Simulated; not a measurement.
## PN (built on the sites of a database entry of SbAs), mode at q = (0, -0.5, -0.5) of 469.3i cm⁻¹, pattern of space group no. 59: energy from the parent against largest atomic shift, fitted and tested on a withheld row

System: PN (built on the sites of a database entry of SbAs), mode at q = (0, -0.5, -0.5) of 469.3i cm⁻¹, pattern of space group no. 59, 2 P and 2 N in the cell. Cell as run: a = 3.046, b = 3.046, c = 4.308 Å, angles 90.0, 90.0, 90.0°, 4 atoms. From the study “What PN (built on the sites of a database entry of SbAs) distorts into”.

Method: DFT PBEsol, scalar-relativistic, plane waves, PAW. Settings shared by all rows: cutoff 420 eV, Gaussian occupations, smearing width 0.02 eV. Each path keeps the symmetry of its pattern, so a lower phase may lie along a pattern not tried. The starting cell was built on a prototype and not taken from a measurement, so the phase need not exist.

Results; the value marked ? is withheld:

| largest atomic shift (Å) | energy from the parent (meV/atom) |
| --- | --- |
| 0 | 0.0 |
| 0.04 | -7.1 |
| 0.08 | -28.1 |
| 0.14 | -81.1 |
| 0.22 | -173.9 |
| 0.32 | -271.6 |
| 0.45 | -281.5 |
| 0.6 | ? |

Q: Fit the rows given and predict the energy from the parent at largest atomic shift = 0.6 Å.

**Law.** Measured from the parent, where it is zero, the energy is expanded in even powers of the amplitude, as for a mode whose two signs are alike. In symbols, E = c2 u² + c4 u⁴ + c6 u⁶, with energy from the parent in meV/atom.

**Fit.** Least squares on 6 rows gives c2 = -4571.29, c4 = 21821.3 and c6 = -30180.9.

| largest atomic shift (Å) | computed | fit | computed − fit |
| --- | --- | --- | --- |
| 0.04 | -7.1 | -7.26 | 0.16 |
| 0.08 | -28.1 | -28.37 | 0.27 |
| 0.14 | -81.1 | -81.44 | 0.34 |
| 0.22 | -173.9 | -173.55 | -0.35 |
| 0.32 | -271.6 | -271.69 | 0.09 |
| 0.45 | -281.5 | -281.49 | -0.01 |

The quadratic term is negative, so the parent is unstable along this mode; the fit's minimum lies at u = 0.392 Å, 297 meV/atom down.

**Prediction.** At largest atomic shift = 0.6 Å the law predicts -225.74 meV/atom. The computed value is -91.1 meV/atom, 134.64 above the prediction (59.6 % of it). The row lies beyond the fitted rows, so this is an extrapolation. The miss is 560 times the rms residual of the fit, 0.24.

So the prediction fails: the law follows the fitted rows but not this one.

Wall times in the study that this comes from, which may hold more runs than are used here (PBEsol, PN, cutoff 420 eV), all on 4 threads of Arm Neoverse V1, shared host:

| run | atoms | k-mesh | q-mesh | runs | wall time |
| --- | --- | --- | --- | --- | --- |
| SCF | 2 | 9×9×9 | – | 1 | 0.51 s |
| cell relaxation | 2 | 9×9×9 | – | 1 | 2.4 s |
| cell relaxation | 2 | 12×12×12 | – | 7 | 1.9 s to 3.7 min each |
| DFPT phonons | 2 | 12×12×12 | – | 1 | 8.8 s |
| DFPT phonons | 2 | 12×12×12 | 4×4×4 | 1 | 3.6 min |
| SCF | 2 | 12×12×12 | – | 27 | 0.82 to 13 s each |
| cell relaxation | 2 | 10×10×6 | – | 1 | 15 s |
| DFPT phonons and Raman tensors | 2 | 10×10×6 | – | 1 | 2 min |
| DFPT phonons and Raman tensors | 2 | 12×12×12 | – | 1 | 1.9 min |
| cell relaxation | 2 | 14×14×14 | – | 1 | 21 s |
| DFPT phonons | 2 | 14×14×14 | – | 1 | 2.1 min |
| SCF | 4 | 10×10×8 | – | 8 | 2 to 2.2 s each |

[Hosts, paths, dates, database ids (printed as entryN), source tags and the programs' standing remarks are cut or masked in the printed files.]
